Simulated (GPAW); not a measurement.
Records of electronic-structure calculations.

```xyz
16
Lattice="6.332 0.000 0.000 0.000 5.484 0.000 0.000 0.000 5.072" Properties=species:S:1:pos:R:3 pbc="T T T" subject="N K ELNES/XANES of wurtzite (AlN)₁₋ₓ(InN)ₓ at x = 0.125 from DFT" method="X-ray absorption from dipole matrix elements to empty bands, plane-wave PAW PBE (and 2 further levels or steps)" program="GPAW 26.7.0" settings_of_one_run="absorber element N, edge K, core hole XCH, cutoff 500 eV, 3×3×3 k-mesh, smearing width 0.04 eV, charge keyword -1 e, hole distance 5.072 Å, k mesh spectrum 4×4×4, empty bands 92, core width tabulated 0.1163 eV" cost="6 runs, 7.6 min in all on 4 MPI ranks of Arm Neoverse V2, shared host (the runs of this entry)" notes="The holes are only 5.1 Å apart, so the shape is probably not converged with cell size; no larger cell was run here. The mesh is coarse (0.31 Å⁻¹ between points), so small maxima may be mesh ripples." absorber_and_edge="N K, atom 2 of the ground-state input (counted from 1)" surroundings="2 Al at 1.91 Å and 2 Al at 1.92 Å (tetrahedral)" highest_intensity_below_16_ev="5.2 eV above the zero, height 2.41" photon_energy_of_the_zero_with_the_added_terms="399.0 eV (raw 406.9 eV; uncertain by a few eV)"
Al    0.005    0.019    0.014
N     0.006    1.826    0.633
Al    0.005    1.837    2.540
N     0.004    0.048    3.164
Al    1.548    2.767    5.071
N     1.573    4.581    0.631
Al    1.540    4.575    2.546
N     1.435    2.827    3.190
Al    3.171    5.434    5.071
N     3.172    1.829    0.386
In    3.172    1.827    2.550
N     3.171    5.279    3.182
Al    4.796    2.768    5.070
N     4.769    4.581    0.630
Al    4.800    4.576    2.546
N     4.908    2.828    3.190
```

[Logs are printed without paths, hosts, clocks, repeated set-up lines and the standing remarks that a program may print on its own settings, such as how far it seeks lower states.]

[Hosts, paths, dates, database ids (printed as entryN), source tags and the programs' standing remarks are cut or masked in the printed files.]

[Lists of maxima count a maximum above −3 eV only where it reaches 4 % of the highest in the window and stands out from its surroundings by 2 % of it (1.5 % where it reaches 55 %); shoulders and weaker maxima are passed over, and of the rest the first, up to two pre-edge ones and the few strongest are named.]
